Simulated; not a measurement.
# Simulated STM of Rh(100)-(3x1) missing row, part 3 of 4

Wanted: filled- and empty-state images of Rh(100)-(3x1) missing row.

Plane-wave DFT, PBE-D3(BJ), built-in PAW (the session's first sound run).

So far, work function, upper face (eV): step 2 (relaxation) 4.80; step 3 (images and spectra) 4.80.

## 4. Another functional: hamiltonian.xc = "rpbe"

This step: plane-wave DFT, RPBE, built-in PAW; Tersoff-Hamann images, but for the change named below.

The geometry is kept and the functional is RPBE; other changes against the main runs: but for the change named below files and no dispersion term, which doesn't act on the electrons.

File input.yaml:

```yaml
crystal:
  lattice:
    - [8.0610173055, 0.0, 0.0]
    - [0.0, 2.6870057685, 0.0]
    - [0.0, 0.0, 22.7]
  atoms:
    - { symbol: Rh, position: [0.1666666667, 0.5, 0.3744493392] }
    - { symbol: Rh, position: [0.5000000017, 0.5, 0.3744493392] }
    - { symbol: Rh, position: [0.8333333317, 0.5, 0.3744493392] }
    - { symbol: Rh, position: [1.7e-09, 0.0, 0.4581497797] }
    - { symbol: Rh, position: [0.3333333317, 0.0, 0.4581497797] }
    - { symbol: Rh, position: [0.6666666667, 0.0, 0.4581497797] }
    - { symbol: Rh, position: [0.1666666667, 0.5, 0.5393973777] }
    - { symbol: Rh, position: [0.5062104815, 0.5, 0.5427100406] }
    - { symbol: Rh, position: [0.8271228518, 0.5, 0.5427100406] }
    - { symbol: Rh, position: [0.0032602114, 0.0, 0.6202129803] }
    - { symbol: Rh, position: [0.3300731219, 0.0, 0.6202129803] }
kpoints:
  mp_grid: { grid: [8, 22, 1] }
hamiltonian:
  xc: rpbe
scf:
  occupations: { method: fermi_dirac, width: 0.05 }
  convergence: { dr2_threshold: 1.0e-09 }
  n_extra_bands: 23
efield:
  axis: 3
  dipole_correction: true
  ramp_position: 0.97
  ramp_width: 0.06
output:
  band_densities: [{ e_range: [-0.5, 0] }, { e_range: [0, 0.5] }]
  write_potential: true
  write_density: true
  volumetric_format: npy
```

Run with:

```
> dft run input.yaml --threads 4 --pin off --max-ram 6144MiB --backend cpu --events-out ev --progress --plain --runs-dir out
```

Numbers of over 12 decimals in the logs are rounded to 6 here.

What it wrote:

```text
[...]
Crystal: 11 atoms, lattice volume = 491.682 Å³
Basis set: ecut = 420 eV, 9673 PW (Γ)
Bands: 117, of which v1, the nominal top of the filled ones, is band 94 counted from 1 (93 counted from 0)
Symmetry: 4 space group operations
[...]
k-points: 60 of 176
[...]
SCF iter   1: F=—  HF=-70507.855067 eV  |F-HF|=—  |Δ(HF+E_count)|=         —  Δρ=9.28e-3  dr2=1.90e0  ethr=1.77e-3  p=0.033 e·Å  D=1.20e-2 V/Å  ΔV_dip=-0.27 eV  dr2_dipole=4.20e-1  V_vac-E_F(+/−)=4.51/4.78 eV  ⟨swp⟩=8.3  Hψ=32198  notcnv=0  defer=310
[...]
SCF iter  12: F=-70507.815780 eV  HF=-70507.815780 eV  |F-HF|=8.44e-10  |Δ(HF+E_count)|=   5.84e-9  Δρ=1.67e-7  dr2=1.93e-10  ethr=1.00e-12  p=0.030 e·Å  D=1.12e-2 V/Å  ΔV_dip=-0.25 eV  dr2_dipole=4.83e-12  V_vac-E_F(+/−)=4.63/4.88 eV  ⟨swp⟩=16.0  Hψ=25007  notcnv=0
SCF 1 converged in 12 iterations: F = -70507.815780 eV  dr2 = 1.93e-10
[...]
SCF converged after 12 iterations
Free energy (F): -70507.815780 eV
[...]
Internal energy: -70507.635499 eV  (E = F + TS)
E sigma→0 (E₀):  -70507.725640 eV
Entropy (-TS):   -0.180281 eV (-16.389 meV/atom)
Fermi energy:    3.621678 eV
Dipole field:    D = 0.011183 V/Å  (p = 0.030387 e·Å, saw-weighted, corrected)
Work function:   Φ+ = 4.6267 eV   Φ− = 4.8805 eV
[...]
--- Band table (eV; the first three rows and the last of 60) ---
  k-point 0: bands = [... 90 lower, 3.2582, 3.3572, 3.3919, 3.4324, 3.5638, 3.7122, 3.7390, 3.8441, ... 19 higher]
  k-point 1: bands = [... 90 lower, 3.1984, 3.3699, 3.4175, 3.5123, 3.5855, 3.6554, 3.7963, 3.8502, ... 19 higher]
  k-point 2: bands = [... 90 lower, 3.2220, 3.2966, 3.4403, 3.4503, 3.4887, 3.6822, 3.7648, 3.7806, ... 19 higher]
  k-point 59: bands = [... 90 lower, 3.8651, 3.9311, 4.1157, 4.1228, 4.2979, 4.5024, 4.6239, 4.7532, ... 19 higher]
--- Band densities, each state counted as filled ---
  window                                       electrons  max residual (eV)  cut levels
  e_range: [-0.5, 0]                           10.261364             4.0e-6           0
  e_range: [0, 0.5]                             9.363636             1.1e-4           0
```

The job ended after 100 s (4 threads of Intel Xeon Platinum 8259CL at 2.50GHz (Skylake/Cascade Lake), shared host; peak memory 3.8 GiB; 6.6 min of CPU time).

Numbers from this step:

| Property | Result |
| --- | --- |
| energy at zero smearing | -70507.7256 eV |
| work function, upper face | 4.627 eV |
| work function, lower face | 4.881 eV |
| dipole along the normal | 0.03039 e·Å |
| decay constant at -0.5 V | 1.201 Å⁻¹ |
| decay constant at +0.5 V | 1.097 Å⁻¹ |
| step between the vacuum levels | -0.2539 eV |

Tip height over the top atom over a1 and a2. Constant current at the density 2.167e-04 e/Å^3, sample bias -0.5 V.

Ten even steps from '0' (1.99 Å) to '9' (3.20 Å):
```
999999999999876531013567899
999999999999876531013567899
999999999999876431013467899
999999999999876431013467899
999999999999876431013467899
999999999999876421012467899
999999999999876421012467899
999999999998876420002467889
999999999998876420002467889
999999999998876420002467889
999999999999876421012467899
999999999999876421012467899
999999999999876431013467899
999999999999876431013467899
999999999999876431013467899
999999999999876531013567899
999999999999876531013567899
999999999999876531013567899
```
Columns: a1 from 0 to 0.963; rows upwards: a2 from 0 to 0.944.

Tip height over the top atom over a1 and a2. Constant current at the density 2.272e-04 e/Å^3, sample bias +0.5 V.

Values in Å, 12 rows by 16 columns, each cell a mean:
```
3.21 3.20 3.17 3.17 3.20 3.21 3.16 3.04 2.84 2.54 2.24 2.26 2.56 2.86 3.05 3.16
3.20 3.19 3.16 3.16 3.19 3.20 3.15 3.03 2.83 2.53 2.23 2.25 2.55 2.85 3.04 3.15
3.18 3.17 3.14 3.14 3.17 3.18 3.13 3.01 2.80 2.51 2.20 2.22 2.52 2.83 3.02 3.13
3.16 3.15 3.13 3.13 3.15 3.16 3.11 2.99 2.78 2.48 2.18 2.20 2.50 2.81 3.00 3.12
3.15 3.13 3.11 3.11 3.14 3.14 3.10 2.97 2.76 2.46 2.15 2.17 2.48 2.79 2.98 3.10
3.14 3.13 3.10 3.10 3.13 3.14 3.09 2.96 2.76 2.45 2.14 2.16 2.47 2.78 2.98 3.09
3.14 3.13 3.11 3.11 3.13 3.14 3.09 2.97 2.76 2.46 2.15 2.17 2.47 2.79 2.98 3.10
3.16 3.14 3.12 3.12 3.15 3.15 3.11 2.98 2.78 2.47 2.17 2.19 2.49 2.80 2.99 3.11
3.18 3.16 3.14 3.14 3.17 3.17 3.13 3.00 2.80 2.50 2.20 2.22 2.52 2.82 3.01 3.13
3.19 3.18 3.15 3.16 3.18 3.19 3.14 3.02 2.82 2.52 2.22 2.24 2.54 2.84 3.03 3.15
3.21 3.19 3.17 3.17 3.20 3.20 3.16 3.03 2.84 2.54 2.24 2.26 2.56 2.86 3.05 3.16
3.21 3.20 3.17 3.17 3.20 3.21 3.16 3.04 2.84 2.55 2.25 2.27 2.56 2.86 3.05 3.17
```
Columns: a1 from 0 to 0.963; rows upwards: a2 from 0 to 0.944.

The work function comes to 4.63 eV, -0.17 eV from the first level.

## 5. Another functional: hamiltonian.xc = "lda"

This step: plane-wave DFT, LDA, built-in PAW; Tersoff-Hamann images, but for the change named below.

The geometry is kept and the functional is LDA; other changes against the main runs: but for the change named below files and no dispersion term, which doesn't act on the electrons.

input.yaml, as its differences from that of step 4:

```diff
@@ -20,3 +20,3 @@
 hamiltonian:
-  xc: rpbe
+  xc: lda
 scf:
```

What it wrote:

```text
[...]
Crystal: 11 atoms, lattice volume = 491.682 Å³
Basis set: ecut = 420 eV, 9673 PW (Γ)
Bands: 117, of which v1, the nominal top of the filled ones, is band 94 counted from 1 (93 counted from 0)
Symmetry: 4 space group operations
[...]
k-points: 60 of 176
[...]
SCF iter   1: F=—  HF=-69056.099331 eV  |F-HF|=—  |Δ(HF+E_count)|=         —  Δρ=1.10e-2  dr2=2.05e0  ethr=1.77e-3  p=0.033 e·Å  D=1.20e-2 V/Å  ΔV_dip=-0.27 eV  dr2_dipole=3.79e-1  V_vac-E_F(+/−)=4.78/5.06 eV  ⟨swp⟩=8.5  Hψ=32427  notcnv=0  defer=263
[...]
SCF iter  12: F=-69055.996727 eV  HF=-69055.996727 eV  |F-HF|=1.44e-9  |Δ(HF+E_count)|=   3.73e-9  Δρ=1.58e-7  dr2=3.27e-10  ethr=1.00e-12  p=0.032 e·Å  D=1.18e-2 V/Å  ΔV_dip=-0.27 eV  dr2_dipole=4.88e-11  V_vac-E_F(+/−)=5.18/5.45 eV  ⟨swp⟩=16.6  Hψ=24915  notcnv=0
SCF 1 converged in 12 iterations: F = -69055.996727 eV  dr2 = 3.27e-10
[...]
SCF converged after 12 iterations
Free energy (F): -69055.996727 eV
[...]
Internal energy: -69055.818245 eV  (E = F + TS)
E sigma→0 (E₀):  -69055.907486 eV
Entropy (-TS):   -0.178482 eV (-16.226 meV/atom)
Fermi energy:    3.107696 eV
Dipole field:    D = 0.011803 V/Å  (p = 0.032072 e·Å, saw-weighted, corrected)
Work function:   Φ+ = 5.1776 eV   Φ− = 5.4456 eV
[...]
--- Band table (eV; the first three rows and the last of 60) ---
  k-point 0: bands = [... 90 lower, 2.7306, 2.8505, 2.8709, 2.8720, 3.0516, 3.1690, 3.2331, 3.3466, ... 19 higher]
  k-point 1: bands = [... 90 lower, 2.6732, 2.8589, 2.8993, 2.9865, 3.0613, 3.1466, 3.2968, 3.3080, ... 19 higher]
  k-point 2: bands = [... 90 lower, 2.7003, 2.7552, 2.9229, 2.9386, 2.9765, 3.1794, 3.2463, 3.2570, ... 19 higher]
  k-point 59: bands = [... 90 lower, 3.3576, 3.4351, 3.6096, 3.6123, 3.7930, 3.9890, 4.1184, 4.2448, ... 19 higher]
--- Band densities, each state counted as filled ---
  window                                       electrons  max residual (eV)  cut levels
  e_range: [-0.5, 0]                           10.238636             4.3e-6           0
  e_range: [0, 0.5]                             9.238636             1.5e-4           0
```

The job ended after 98 s (4 threads; peak memory 3.8 GiB; 6.4 min of CPU time).

Numbers from this step:

| Quantity | Value |
| --- | --- |
| energy at zero smearing | -69055.9075 eV |
| work function, upper face | 5.178 eV |
| work function, lower face | 5.446 eV |
| dipole along the normal | 0.03207 e·Å |
| decay constant at -0.5 V | 1.285 Å⁻¹ |
| decay constant at +0.5 V | 1.194 Å⁻¹ |
| step between the vacuum levels | -0.2679 eV |

Tip height over the top atom over a1 and a2. Constant current at the density 1.879e-04 e/Å^3, sample bias -0.5 V.

Ten even steps from '_' (2.03 Å) to '@' (3.20 Å):
```
@@@@@@@@@@@@@@@@@@@@@@@@%%##**==--..__..--==**##%%@@@@
@@@@@@@@@@@@@@@@@@@@@@@@%%##**==--..__..--==**##%%@@@@
@@@@@@@@@@@@@@@@@@@@@@@@%%##**==::..__..::==**##%%@@@@
@@@@@@@@@@@@@@@@@@@@@@@@%%##**==::..__..::==**##%%@@@@
@@@@@@@@@@@@@@@@@@@@@@@@%%##**==::..__..::==**##%%@@@@
@@@@@@@@@@@@@@@@@@@@@@%%%%##**==::______::==**##%%%%@@
@@@@@@@@@@@@@@@@@@@@@@%%%%##**==::______::==**##%%%%@@
@@@@@@@@@@@@@@@@@@@@@@%%%%##++==::______::==++##%%%%@@
@@@@@@@@@@@@@@@@@@@@@@%%%%##++==::______::==++##%%%%@@
@@@@@@@@@@@@@@@@@@@@@@%%%%##++==::______::==++##%%%%@@
@@@@@@@@@@@@@@@@@@@@@@%%%%##**==::______::==**##%%%%@@
@@@@@@@@@@@@@@@@@@@@@@%%%%##**==::______::==**##%%%%@@
@@@@@@@@@@@@@@@@@@@@@@@@%%##**==::..__..::==**##%%@@@@
@@@@@@@@@@@@@@@@@@@@@@@@%%##**==::..__..::==**##%%@@@@
@@@@@@@@@@@@@@@@@@@@@@@@%%##**==::..__..::==**##%%@@@@
@@@@@@@@@@@@@@@@@@@@@@@@%%##**==--..__..--==**##%%@@@@
@@@@@@@@@@@@@@@@@@@@@@@@%%##**==--..__..--==**##%%@@@@
@@@@@@@@@@@@@@@@@@@@@@@@%%##**==--..__..--==**##%%@@@@
```
Columns: a1 from 0 to 0.963; rows upwards: a2 from 0 to 0.944.

Tip height over the top atom over a1 and a2. Constant current at the density 1.838e-04 e/Å^3, sample bias +0.5 V.

Ten even steps from '_' (2.11 Å) to '@' (3.21 Å):
```
@@@@@@@@@@@@@@@@@@@@@@@@%%##**==--..__..--==**##%%@@@@
@@@@@@@@@@@@@@@@@@@@@@@@%%##**==--..__..--==**##%%@@@@
@@@@@@@@@@@@@@@@@@@@@@@@%%##**==::..__..::==**##%%@@@@
@@@@@@@@@@@@@@@@@@@@@@@@%%##**==::..__..::==**##%%@@@@
@@@@@@@@@@@@@@@@@@@@@@%%%%##**==::..__..::==**##%%%%@@
@@@@@@@@@@@@@@@@@@@@@@%%%%##++==::______::==++##%%%%@@
@@@@@@@@@@@@@@@@@@@@@@%%%%##++==::______::==++##%%%%@@
@@@@@@@@%%%%@@@@@@@@@@%%##**++==::______::==++**##%%@@
@@@@@@@@%%%%@@@@@@@@@@%%##**++==::______::==++**##%%@@
@@@@@@@@%%%%@@@@@@@@@@%%##**++==::______::==++**##%%@@
@@@@@@@@@@@@@@@@@@@@@@%%%%##++==::______::==++##%%%%@@
@@@@@@@@@@@@@@@@@@@@@@%%%%##++==::______::==++##%%%%@@
@@@@@@@@@@@@@@@@@@@@@@%%%%##**==::..__..::==**##%%%%@@
@@@@@@@@@@@@@@@@@@@@@@@@%%##**==::..__..::==**##%%@@@@
@@@@@@@@@@@@@@@@@@@@@@@@%%##**==::..__..::==**##%%@@@@
@@@@@@@@@@@@@@@@@@@@@@@@%%##**==--..__..--==**##%%@@@@
@@@@@@@@@@@@@@@@@@@@@@@@%%##**==--..__..--==**##%%@@@@
@@@@@@@@@@@@@@@@@@@@@@@@%%##**==--..__..--==**##%%@@@@
```
Columns: a1 from 0 to 0.963; rows upwards: a2 from 0 to 0.944.

The work function comes to 5.18 eV, +0.38 eV from the first level.

## 6. Varying the input

This step: plane-wave DFT, PBE-D3(BJ), built-in PAW; Tersoff-Hamann images.

A run with a changed input: it repeats the earlier run that gave the images with kpoints.mp_grid.grid from [8, 22, 1] to [2, 6, 1]; its output block differs too.

input.yaml, as its differences from that of step 5:

```diff
@@ -18,5 +18,6 @@
 kpoints:
-  mp_grid: { grid: [8, 22, 1] }
+  mp_grid: { grid: [2, 6, 1] }
 hamiltonian:
-  xc: lda
+  xc: pbe
+  dispersion: d3bj
 scf:
```

What it wrote:

```text
[...]
Crystal: 11 atoms, lattice volume = 491.682 Å³
Basis set: ecut = 420 eV, 9673 PW (Γ)
Bands: 117, of which v1, the nominal top of the filled ones, is band 94 counted from 1 (93 counted from 0)
Symmetry: 4 space group operations
[...]
k-points: 8 of 12
[...]
SCF iter   1: F=—  HF=-70429.342898 eV  |F-HF|=—  |Δ(HF+E_count)|=         —  Δρ=8.68e-3  dr2=2.00e0  ethr=1.77e-3  p=0.033 e·Å  D=1.20e-2 V/Å  ΔV_dip=-0.27 eV  dr2_dipole=4.50e-1  V_vac-E_F(+/−)=4.59/4.86 eV  ⟨swp⟩=7.8  Hψ=4181  notcnv=0  defer=49
[...]
SCF iter  12: F=-70429.311887 eV  HF=-70429.311887 eV  |F-HF|=4.22e-10  |Δ(HF+E_count)|=   3.54e-9  Δρ=1.70e-7  dr2=1.92e-10  ethr=1.00e-12  p=0.033 e·Å  D=1.22e-2 V/Å  ΔV_dip=-0.28 eV  dr2_dipole=1.17e-11  V_vac-E_F(+/−)=4.79/5.07 eV  ⟨swp⟩=4.0  Hψ=1895  notcnv=0
SCF 1 converged in 12 iterations: F = -70429.311887 eV  dr2 = 1.92e-10
[...]
SCF converged after 12 iterations
Free energy (F): -70429.311887 eV
[...]
Internal energy: -70429.149312 eV  (E = F + TS)
E sigma→0 (E₀):  -70429.230599 eV
Entropy (-TS):   -0.162575 eV (-14.780 meV/atom)
Fermi energy:    3.456675 eV
Dipole field:    D = 0.012219 V/Å  (p = 0.033200 e·Å, saw-weighted, corrected)
Work function:   Φ+ = 4.7938 eV   Φ− = 5.0712 eV
[...]
--- Band table (eV; the first three rows and the last of 8) ---
  k-point 0: bands = [... 90 lower, 3.1224, 3.2369, 3.2530, 3.2874, 3.4251, 3.5679, 3.6067, 3.7252, ... 19 higher]
  k-point 1: bands = [... 90 lower, 2.9898, 3.1001, 3.1689, 3.2765, 3.3348, 3.4607, 3.5711, 3.5783, ... 19 higher]
  k-point 2: bands = [... 90 lower, 3.3170, 3.3279, 3.3318, 3.3665, 3.5486, 3.6359, 3.7115, 3.9181, ... 19 higher]
  k-point 7: bands = [... 90 lower, 3.7372, 3.8143, 3.9938, 3.9979, 4.1642, 4.3644, 4.5035, 4.6565, ... 19 higher]
--- Band densities, each state counted as filled ---
  window                                       electrons  max residual (eV)  cut levels
  e_range: [-0.5, 0]                           11.500000             2.4e-6           0
  e_range: [0, 0.5]                             9.333333             4.7e-5           0
```

Run time: 14 s. Hardware: 4 threads; peak memory 1.5 GiB.

```
                                    quantity  this run  earlier run  difference
              work function, upper face (eV)     4.794        4.801     -0.0075
              work function, lower face (eV)     5.071        5.061       0.011
               dipole along the normal (e·Å)   0.03320      0.03103      0.0022
              decay constant at -0.5 V (Å⁻¹)     1.302        1.231       0.072
corrugation at -0.5 V, setpoint from 3 Å (Å)     1.131        1.193      -0.062
              decay constant at +0.5 V (Å⁻¹)     1.125        1.133     -0.0081
corrugation at +0.5 V, setpoint from 3 Å (Å)     1.310        1.124        0.19
```

What moves beyond 0.01 in its unit (for the dipole 0.5 % and 5e-5 e·Å, for corrugations under 0.1 Å a tenth of their size): corrugation at +0.5 V, setpoint from 3 Å (+0.186 Å), dipole along the normal (+0.00217 e·Å), decay constant at -0.5 V (+0.0718 Å⁻¹), corrugation at -0.5 V, setpoint from 3 Å (-0.0615 Å) and work function, lower face (+0.0106 eV).

The change shows in the results, which are not taken further.

(Part 3 of 4 ends here.)

[Logs are printed without paths, hosts, clocks, repeated set-up lines and the standing remarks that a program may print on its own settings, such as how far it seeks lower states.]

[Hosts, paths, dates, database ids (printed as entryN), source tags and the programs' standing remarks are cut or masked in the printed files.]
